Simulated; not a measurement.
**AsPb3N (built on the sites of a database entry of Ca3SbN): following an unstable mode**

Wanted: the energy along a soft mode of AsPb3N (built on the sites of a database entry of Ca3SbN) and the structure at the end.

Calculated with an electronic-structure code; DFT r2SCAN, scalar-relativistic, plane waves, PAW.

The structure was built from a prototype and need not be the compound's stable phase.

### 1. The structure

Symmetry: Pm-3m, No. 221, cubic system. The conventional cell has a = 5.500 Å, b = 5.500 Å, c = 5.500 Å, α = 90.00°, β = 90.00°, γ = 90.00°. Nearest to Pb lie 2 As at 2.75 Å. Nearest to As lie 6 Pb at 2.75 Å. Nearest to N lie 12 Pb at 3.89 Å. Farther neighbours and most contacts between anions are not listed.

### 2. Modes at Γ

The cell comes from relaxations at this level that are not shown. The zone centre is the only wavevector solved here; it holds the modes that light can see, as far as symmetry allows. No field response is asked, since the mesh shows no gap.

Input file input.yaml:

```yaml
crystal:
  lattice:
    - [5.4998917883, 0.0, 0.0]
    - [0.0, 5.4998917883, 0.0]
    - [0.0, 0.0, 5.4998917883]
  atoms:
    - { symbol: Pb, position: [0.0, 0.5, 0.5] }
    - { symbol: Pb, position: [0.5, 0.0, 0.5] }
    - { symbol: Pb, position: [0.5, 0.5, 0.0] }
    - { symbol: As, position: [0.5, 0.5, 0.5] }
    - { symbol: "N", position: [0.0, 0.0, 0.0] }
kpoints:
  mp_grid: { grid: [8, 8, 8] }
hamiltonian:
  xc: r2scan
scf:
  occupations: { method: methfessel_paxton, width: 0.2 }
output:
  eigenvalues: true
phonons:
  method: dfpt
```

Run with:

```console
$ dft run input.yaml --threads 4 --pin off --max-ram 14336MiB --backend cpu --events-out ev --progress --plain --runs-dir out
```

Numbers of over 12 decimals in the logs are rounded to 6 here.

The program printed:

```text
Engine: dft, aarch64-unknown-linux-gnu
Pseudopotentials: kind: paw
Pseudopotential: Pb, paw, valence charge 14, recommended cutoff 500 eV (meta_gga), Pb.paw
Pseudopotential: As, paw, valence charge 15, recommended cutoff 500 eV (meta_gga), As.paw
Pseudopotential: N, paw, valence charge 5, recommended cutoff 500 eV (meta_gga), N.paw
Functional definition: r2SCAN
  parameter k0 = 0.174
  parameter k1 = 0.065
  parameter a1 = 4.9479
  exchange = r2scan_x(k0 = k0, k1 = k1, a1 = a1)
  correlation = r2scan_c
Crystal: 5 atoms, lattice volume = 166.365 Å³
Basis set: ecut = 500 eV, 4169 PW (Γ), exchange–correlation on 225×225×225 points (125 copies of the dense FFT grid, shifted against one another)
Bands: 38, of which v1, the nominal top of the filled ones, is band 31 counted from 1 (30 counted from 0)
Symmetry: 48 space group operations
k-points: 170 of 512 (irreducible under 2 space group operations, time reversal used)
Non-local potential: Pb, projectors of the file, l = 0: 2, l = 1: 2, l = 2: 2, l = 3: 2
Non-local potential: As, projectors of the file, l = 0: 2, l = 1: 2, l = 2: 3, l = 3: 1
Non-local potential: N, projectors of the file, l = 0: 2, l = 1: 2, l = 2: 1
PAW form: soft (Blöchl's): semilocal exchange-correlation on the pseudo side does not see the compensation charge
PAW frozen core: Pb, regenerated for the run's functional (the file was generated under x = pbe(κ = 0.804, μ = 0.219515), c = pbe(β = 0.066725))
PAW frozen core: As, regenerated for the run's functional (the file was generated under x = pbe(κ = 0.804, μ = 0.219515), c = pbe(β = 0.066725))
PAW frozen core: N, regenerated for the run's functional (the file was generated under x = pbe(κ = 0.804, μ = 0.219515), c = pbe(β = 0.066725))
PAW one-centre angular grid: Pb, 590 points (default); XC on 160 Gauss nodes
PAW one-centre angular grid: As, 590 points (default); XC on 160 Gauss nodes
PAW one-centre angular grid: N, 302 points (default); XC on 160 Gauss nodes
Initial density: superposition of atomic densities (neutral atoms: chi_scale 0, normalization atom), corrected by the library's trained network
Initial wavefunctions: pseudopotential atomic-orbital guess
Functional: x = r2scan, c = r2scan; τ floored in thin density (d = 2e-4 eV/Å³)
SCF iter   1: F=—  HF=-41004.118388 eV  |F-HF|=—  |Δ(HF+E_count)|=         —  Δρ=1.51e-2  dr2=9.98e-1  dr2_τ=4.09e-2  ethr=1.77e-3  ⟨swp⟩=9.0  Hψ=32090  notcnv=0
preconditioner: auto → Kerker (q_TF=auto, 2.314 Å⁻¹)  [metal: Δε(μ)=0.095 eV  Ē_g=14.713 eV  σ=0.200 eV  W_gap=0.36  n_scr=32 (ndim 8)  ℏωp=20.8 eV  f_vac=0.008  D(μ)=2.00/eV (n_scr^D=6)]
SCF iter   2: F=—  HF=-41004.232166 eV  |F-HF|=—  |Δ(HF+E_count)|=   1.14e-1  S|Δr|=    0.00e0  Δρ=2.95e-2  dr2=2.64e0  dr2_τ=2.57e-1  ethr=1.61e-3  ⟨swp⟩=2.1  Hψ=10415  notcnv=0  defer=43  recentre
SCF iter   3: F=—  HF=-41004.084316 eV  |F-HF|=—  |Δ(HF+E_count)|=   1.48e-1  S|Δr|=    0.00e0  Δρ=4.64e-3  dr2=9.37e-2  dr2_τ=3.62e-4  ethr=1.61e-3  ⟨swp⟩=2.0  Hψ=8747  notcnv=0  defer=43
SCF iter   4: F=—  HF=-41004.076525 eV  |F-HF|=—  |Δ(HF+E_count)|=   7.79e-3  S|Δr|=    0.00e0  Δρ=2.27e-3  dr2=2.97e-2  dr2_τ=1.11e-3  ethr=1.51e-4  ⟨swp⟩=1.0  Hψ=7504  notcnv=0  defer=17
SCF iter   5: F=—  HF=-41004.075258 eV  |F-HF|=—  |Δ(HF+E_count)|=   1.27e-3  S|Δr|=    0.00e0  Δρ=8.29e-4  dr2=1.19e-3  dr2_τ=8.52e-5  ethr=4.79e-5  ⟨swp⟩=1.1  Hψ=6367  notcnv=0  defer=17
SCF iter   6: F=—  HF=-41004.075571 eV  |F-HF|=—  |Δ(HF+E_count)|=   3.13e-4  S|Δr|=    0.00e0  Δρ=3.22e-4  dr2=3.75e-4  dr2_τ=2.07e-5  ethr=1.92e-6  ⟨swp⟩=2.0  Hψ=8079  notcnv=0  defer=17
SCF iter   7: F=—  HF=-41004.075589 eV  |F-HF|=—  |Δ(HF+E_count)|=   1.83e-5  S|Δr|=    0.00e0  Δρ=8.08e-5  dr2=2.11e-5  dr2_τ=1.34e-6  ethr=6.05e-7  ⟨swp⟩=2.0  Hψ=10763  notcnv=0  defer=17
SCF iter   8: F=—  HF=-41004.075597 eV  |F-HF|=—  |Δ(HF+E_count)|=   8.22e-6  S|Δr|=    0.00e0  Δρ=4.46e-5  dr2=5.30e-6  dr2_τ=1.04e-7  ethr=3.41e-8  ⟨swp⟩=2.0  Hψ=11636  notcnv=0  defer=17
SCF iter   9: F=—  HF=-41004.075566 eV  |F-HF|=—  |Δ(HF+E_count)|=   3.12e-5  S|Δr|=    0.00e0  Δρ=1.10e-5  dr2=3.67e-7  dr2_τ=6.15e-9  ethr=8.55e-9  ⟨swp⟩=2.0  Hψ=8052  notcnv=0  defer=20
SCF iter  10: F=—  HF=-41004.075566 eV  |F-HF|=—  |Δ(HF+E_count)|=   7.42e-9  S|Δr|=    0.00e0  Δρ=2.82e-6  dr2=2.42e-8  dr2_τ=4.39e-10  ethr=5.92e-10  ⟨swp⟩=3.0  Hψ=12103  notcnv=0  defer=20
SCF iter  11: F=—  HF=-41004.075566 eV  |F-HF|=—  |Δ(HF+E_count)|=   2.27e-8  S|Δr|=    0.00e0  Δρ=1.08e-6  dr2=2.42e-9  dr2_τ=3.30e-11  ethr=3.90e-11  ⟨swp⟩=2.0  Hψ=10412  notcnv=0  defer=20
SCF iter  12: F=—  HF=-41004.075566 eV  |F-HF|=—  |Δ(HF+E_count)|=   2.48e-9  S|Δr|=    0.00e0  Δρ=4.51e-7  dr2=5.18e-10  dr2_τ=1.70e-11  ethr=3.90e-12  ⟨swp⟩=2.9  Hψ=12550  notcnv=0  defer=20
SCF iter  13: F=—  HF=-41004.075566 eV  |F-HF|=—  |Δ(HF+E_count)|=  2.62e-10  S|Δr|=    0.00e0  Δρ=1.68e-7  dr2=5.43e-11  dr2_τ=3.72e-12  ethr=1.00e-12  ⟨swp⟩=2.0  Hψ=8118  notcnv=0  defer=20
SCF iter  14: F=—  HF=-41004.075566 eV  |F-HF|=—  |Δ(HF+E_count)|=  7.28e-12  S|Δr|=    0.00e0  Δρ=6.74e-8  dr2=1.77e-11  dr2_τ=1.03e-12  ethr=1.00e-12  ⟨swp⟩=10.6  Hψ=34809  notcnv=0
SCF iter  15: F=-41004.075566 eV  HF=-41004.075566 eV  |F-HF|=2.18e-11  |Δ(HF+E_count)|=  2.18e-11  S|Δr|=    0.00e0  Δρ=2.42e-8  dr2=2.17e-12  dr2_τ=9.14e-15  ethr=1.00e-12  ⟨swp⟩=5.0  Hψ=23923  notcnv=0
SCF 1 converged in 15 iterations: F = -41004.075566 eV  dr2 = 2.17e-12
  greatest PAW one-centre occupation: 0.999 electrons in one spin orbital (limit 2), on the As atom at site 3 (counted from 0), in its partial waves of l = 2
DFPT response loops at Γ: preconditioner auto → Kerker (q_TF=auto, 2.314 Å⁻¹) (partly filled bands, converged f_vac=0.010); β = 1.00, the filter's whole step (`scf.mixing.beta` (0.50) is not read by the response loops under this deck's `scf.mixing.preconditioner`; to damp them name `kerker` or `kerker_dos`, under which they read `scf.mixing.beta`, and type it under 1.00, their step now; both keys bind the ground state too); Broyden in place of MSR1
SCF converged after 15 iterations
Stability not checked: this state was not tested for a lower state beside it, because cold or Methfessel-Paxton smearing, or corrected tetrahedra, fill the levels in a way that the test cannot read (fill_not_monotonic; see scf.lower_state_search)
Free energy (F): -41004.075566 eV
Harris-Foulkes:  -41004.075566 eV  (|F-HF|=2.18e-11)
Internal energy: -41004.083874 eV  (E = F + TS)
E sigma→0 (E₀):  -41004.077643 eV
Entropy (-TS):   0.008308 eV (1.662 meV/atom)
Fermi energy:    6.086814 eV
--- Per-component energies (eV) ---
  E_band       = -640.663085
  E_kinetic    = 1082.010481
  E_local      = -6916.267079  (includes V_loc(G=0)·N_el)
  E_nonlocal   = 427.460637
  E_hartree    = 3070.364762
  E_xc         = -751.812459
  E_vxc        = -596.202504  (∫ρ·V_xc dr)
  E_paw        = -33271.931288  (= ΣΔE_a)
  E_vpaw       = -820.604167  (= ΣTr[D̂ρ^β])
  E_aug_tail   = 0.000061  (compensation charges beyond the density's cutoff)
  E_vtau       = 42.209973  (kinetic-family band-sum trace: ∫τ·v_τ [+ j·A + Jᵃ·Aᵃ] dr)
  E_ewald      = -4645.318523
  E_core_change = 1.409535  (= ΣΔE_core)
  E_smearing   = 0.008308  (= −TS)
  E_closure    = -0.000000  (closes the sum)
  Σ components = -41004.075566   (vs F -41004.075566, Δ=0.00e0)
--- Band table (eV; the first three rows and the last of 170) ---
  k-point 0: bands = [... 27 lower, 1.2339, 5.6661, 5.6661, 5.6661, 8.0921, 8.0921, 8.0921, 8.5880, ... 3 higher]
  k-point 1: bands = [... 27 lower, 2.0172, 5.6546, 5.6546, 5.7160, 7.9219, 7.9402, 7.9402, 8.3528, ... 3 higher]
  k-point 2: bands = [... 27 lower, 3.4574, 5.6055, 5.6055, 5.8623, 7.5774, 7.6314, 7.6314, 7.8647, ... 3 higher]
  k-point 169: bands = [... 27 lower, 3.9784, 6.8869, 6.8869, 6.8869, 7.0435, 7.0435, 7.0435, 8.4046, ... 3 higher]
--- Phonons (Γ-DFPT): 4 representative perturbations + reference, on 170 of 512 k-points (Σ response iterations 38) ---
  k mesh reduced under 2 symmetry operations, with k and −k counted as one. Each operation leaves every solved perturbation unchanged. A smaller set is not considered because the functional reads the kinetic-energy density
  ASR residual: 2.937e-4 → 0.000e0 eV/Å²; symmetrization residual: 2.414e-5 eV/Å²
  ASR residual per site (eV/Å²): 1.28e-5 1.28e-5 1.28e-5 6.81e-5 2.94e-4
  Γ frequencies (cm⁻¹): -199.80 -199.80 -199.80 -50.19 -50.19 -50.19 -42.77 -42.77 -42.77 0.00 0.00 0.00 179.18 179.18 179.18
  non-analytic LO–TO correction: not included (Born effective charges unavailable; polar crystals: no LO–TO splitting at Γ)
```

The job ended after 17 min (4 threads of Arm Neoverse V1, shared host; peak memory 6.4 GiB; 68 min of CPU time).

In the SCF lines HF is the Harris–Foulkes energy and dr2 the Hartree energy of the density residual, in eV; the loop may stop once dr2 is under the threshold and the program's other checks hold. Hψ counts applications of the Hamiltonian.

This step gave:

```
volume per atom                                         : 33.27 Å³
gap on the k-mesh                                       : 0 eV
sum-rule residual before enforcement                    : 2.94e-4 eV/Å²
point group                                             : m-3m
highest optical mode at the zone centre (no LO-TO term) : 179.2 cm⁻¹
lowest optical zone-centre mode                         : -199.8 cm⁻¹
```

Patterns of degenerate modes are one choice out of their space. The modes at Γ (shares of kinetic energy by element, %) (negative means imaginary):

```csv
mode,frequency (cm⁻¹),symmetry,Pb %,As %,N %
1,-199.8,T1u,6,0,93
2,-199.8,T1u,6,0,93
3,-199.8,T1u,6,0,93
4,-50.2,T2u,100,0,0
5,-50.2,T2u,100,0,0
6,-50.2,T2u,100,0,0
7,-42.8,T1u,67,28,5
8,-42.8,T1u,67,28,5
9,-42.8,T1u,67,28,5
10,0.0,acoustic,87,11,2
11,0.0,acoustic,87,11,2
12,0.0,acoustic,87,11,2
13,179.2,T1u,39,61,0
14,179.2,T1u,39,61,0
15,179.2,T1u,39,61,0
```

Displacements in mode 1 (-199.8 cm⁻¹), the largest set to 1:
```
Pb1  0.00  0.04 -0.05
Pb2  0.00 -0.01 -0.05
Pb3  0.00  0.04  0.02
As4  0.00 -0.02  0.02
N5   0.00 -0.89  1.00
```

Displacements in mode 14 (179.2 cm⁻¹), the largest set to 1:
```
Pb1  0.00  0.05 -0.02
Pb2  0.00 -0.47 -0.02
Pb3  0.00  0.05  0.15
As4  0.00  1.00 -0.32
N5   0.00  0.07 -0.02
```

Before it was imposed, the acoustic sum rule was missed by 2.9e-4 eV/Å². Small misses are needed for a sound result but don't prove that mesh and cutoff are converged. The lowest optical mode is imaginary, 199.8i cm⁻¹, so the energy falls along it.

### 3. The mode frozen in, largest atomic shift 0 Å

The mode followed lies at Γ with frequency 199.8i cm⁻¹ and is 3-fold degenerate, the softest among the wavevectors solved. At small amplitude the distorted cell has space group no. 99 by a symmetry search on the positions. The undistorted cell that holds it gives the zero of energy on the same k mesh.

Changes to input.yaml since step 2:

```diff
@@ -18,4 +18,4 @@
 output:
+  forces: true
+  stress: true
   eigenvalues: true
-phonons:
-  method: dfpt
```

The program printed:

```text
[...]
Crystal: 5 atoms, lattice volume = 166.365 Å³
Basis set: ecut = 500 eV, 4169 PW (Γ), exchange–correlation on 180×180×180 points (64 copies of the dense FFT grid, shifted against one another)
Bands: 38, of which v1, the nominal top of the filled ones, is band 31 counted from 1 (30 counted from 0)
Symmetry: 48 space group operations
[...]
k-points: 35 of 512
[...]
k-point 0: bands = [... 27 lower, 1.2339, 5.6662, 5.6662, 5.6662, 8.0922, 8.0922, 8.0922, 8.5881, ... 3 higher]
  k-point 1: bands = [... 27 lower, 2.0173, 5.6546, 5.6546, 5.7160, 7.9219, 7.9402, 7.9402, 8.3529, ... 3 higher]
  k-point 2: bands = [... 27 lower, 3.4575, 5.6055, 5.6055, 5.8623, 7.5775, 7.6314, 7.6314, 7.8647, ... 3 higher]
  k-point 34: bands = [... 27 lower, 3.9785, 6.8870, 6.8870, 6.8870, 7.0435, 7.0435, 7.0435, 8.4046, ... 3 higher]
[key lines of the parts left out:]
SCF converged after 10 iterations
Free energy (F): -41004.075567 eV
Fermi energy:    6.086852 eV
P = ⅓ Tr σ = 0.0015 GPa (0.015 kbar)
```

Elapsed: 9.5 s, on 4 threads; peak memory 0.96 GiB; 37 s of CPU time.

This step gave:

| Item | Value |
| --- | --- |
| pressure | 0.001487 GPa |
| energy from the undistorted cell | 0 meV/atom |

The run ends at a pressure of 0.00 GPa.

### 4. The mode frozen in, largest atomic shift 0.6 Å

The atoms are moved along the unstable eigenvector, the largest shift by 0.6 Å, with the cell fixed.

input.yaml, the sections that differ from step 3:

```yaml
crystal:
  lattice:
    - [5.4998917883, 0.0, 0.0]
    - [0.0, 5.4998917883, 0.0]
    - [0.0, 0.0, 5.4998917883]
  atoms:
    - { symbol: Pb, position: [0.0, 0.5050428313, 0.5] }
    - { symbol: Pb, position: [0.5, -0.0018183174, 0.5] }
    - { symbol: Pb, position: [0.5, 0.5050428313, 0.0] }
    - { symbol: As, position: [0.5, 0.4975317195, 0.5] }
    - { symbol: "N", position: [0.0, -0.1090930555, 0.0] }
# kpoints, hamiltonian, scf, output: as in step 3
```

The program printed:

```text
[...]
Crystal: 5 atoms, lattice volume = 166.365 Å³
Basis set: ecut = 500 eV, 4169 PW (Γ), exchange–correlation on 180×180×180 points (64 copies of the dense FFT grid, shifted against one another)
Bands: 38, of which v1, the nominal top of the filled ones, is band 31 counted from 1 (30 counted from 0)
Symmetry: 8 space group operations
[...]
k-point 0: bands = [... 27 lower, 1.2773, 5.5925, 5.5925, 5.7454, 8.0750, 8.0750, 8.1081, 8.4406, ... 3 higher]
  k-point 1: bands = [... 27 lower, 2.0617, 5.5673, 5.6359, 5.7243, 7.8725, 7.9497, 7.9949, 8.3893, ... 3 higher]
  k-point 2: bands = [... 27 lower, 3.4942, 5.4864, 5.6205, 5.8057, 7.4069, 7.6662, 7.8115, 8.1578, ... 3 higher]
  k-point 74: bands = [... 27 lower, 4.0456, 6.8114, 6.8114, 7.0498, 7.0653, 7.1570, 7.1570, 8.4413, ... 3 higher]
[key lines of the parts left out:]
SCF converged after 8 iterations
Free energy (F): -41004.452748 eV
Fermi energy:    6.160410 eV
P = ⅓ Tr σ = -0.0204 GPa (-0.204 kbar)
```

The job ended after 27 s (4 threads; peak memory 1 GiB; 1.8 min of CPU time).

This step gave:

```
pressure                         : -0.02044 GPa
energy from the undistorted cell : -75.55 meV/atom
```

The energy, extrapolated to zero smearing, is -75.55 meV/atom against the undistorted cell.

The run ends at a pressure of -0.02 GPa, with forces up to 1.1 eV/Å.

### 5. Energy along the mode, all amplitudes (two of the runs are shown above)

An imaginary frequency means negative curvature, so the energy should fall and then rise again as anharmonic terms take over.

Numbers from this step:

| Item | Value |
| --- | --- |
| depth at the lowest point sampled | 75.55 meV/atom |
| largest atomic shift at that point | 0.6 Å |

The energy from the parent by largest atomic shift:

```csv
largest atomic shift (Å),energy from the parent (meV/atom)
0.000,0
0.040,-0.351
0.080,-1.41
0.140,-4.30
0.220,-10.6
0.320,-22.4
0.450,-43.7
0.600,-75.5
```

Displacement at unit largest shift by atom:

```
atom  x (Å)  y (Å)  z (Å)  size
 Pb1   0.00   0.05   0.00  0.05
 Pb2   0.00  -0.02   0.00  0.02
 Pb3   0.00   0.05   0.00  0.05
 As4   0.00  -0.02   0.00  0.02
  N5   0.00  -1.00   0.00  1.00
```

The lowest of the steps tried is the last one, at 0.6 Å, 75.5 meV/atom below the parent; the bottom of the well need not coincide with a step.

[end of part 1 of 3]

[Logs are printed without paths, hosts, clocks, repeated set-up lines and the standing remarks that a program may print on its own settings, such as how far it seeks lower states.]

[Hosts, paths, dates, database ids (printed as entryN), source tags and the programs' standing remarks are cut or masked in the printed files.]
